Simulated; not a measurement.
# Calculated records

```
! title: Li3Cr, from a guessed structure to a relaxed one
! method: DFT, PBEsol, plane-wave PAW, files of the set soft_1, scalar-relativistic, ferromagnetic start, cell and ions relaxed at zero pressure; PAW set soft_1
! program: unnamed code
! settings: cutoff 420 eV, 11×11×3 k-mesh, Fermi-Dirac occupations, smearing width 0.05 eV, collinear spin, PAW set soft 1, starting moments 3 0 0 0 μB
! cost: 1 run, 51 s in all on 4 threads of Intel Xeon Platinum 8375C at 2.90GHz (Ice Lake), shared host (the runs of this entry)
! notes: The program’s warnings: seeded moment not kept.
! space group, relaxed: Cmmm
! conventional cell: a = 2.837, b = 3.993, c = 9.714 Å; α = 90.0°, β = 90.0°, γ = 90.0°
! volume per atom: 13.76 Å³ (guess 16.34)
! total moment: 0.00 μB in the cell of 4 atoms
CELL_PARAMETERS angstrom
1.41846 -1.99661 0.00000
1.41846 1.99661 0.00000
0.00000 0.00000 9.71449
ATOMIC_POSITIONS crystal
Cr 0.00000 0.00000 0.00000
Li 0.50000 0.50000 0.23412
Li 0.00000 0.00000 0.50000
Li 0.50000 0.50000 0.76588
```

```
! title: SrCr2H2, from a guessed structure to a relaxed one
! method: DFT, PBEsol, plane-wave PAW, files of the set soft_1, scalar-relativistic, ferromagnetic start, cell and ions relaxed at zero pressure; PAW set soft_1
! program: unnamed code
! settings: cutoff 420 eV, 7×7×6 k-mesh, Fermi-Dirac occupations, smearing width 0.05 eV, collinear spin, PAW set soft 1, starting moments 0 3 3 0 0 μB
! cost: 1 run, 48 s in all on 4 threads of Intel Xeon Platinum 8375C at 2.90GHz (Ice Lake), shared host (the runs of this entry)
! notes: The program’s warnings: seeded moment not kept.
! space group, relaxed: P-3m1
! conventional cell: a = 3.738, b = 3.738, c = 5.437 Å; α = 90.0°, β = 90.0°, γ = 120.0°
! volume per atom: 13.16 Å³ (guess 13.97)
! total moment: 0.00 μB in the cell of 5 atoms
CELL_PARAMETERS angstrom
3.73775 0.00000 0.00000
-1.86888 3.23699 0.00000
0.00000 0.00000 5.43740
ATOMIC_POSITIONS crystal
Sr 0.00000 0.00000 0.00000
Cr 0.66667 0.33333 0.52660
Cr 0.33333 0.66667 0.47340
H 0.66667 0.33333 0.82622
H 0.33333 0.66667 0.17378
```

[Logs are printed without paths, hosts, clocks, repeated set-up lines and the standing remarks that a program may print on its own settings, such as how far it seeks lower states.]

[Hosts, paths, dates, database ids (printed as entryN), source tags and the programs' standing remarks are cut or masked in the printed files.]
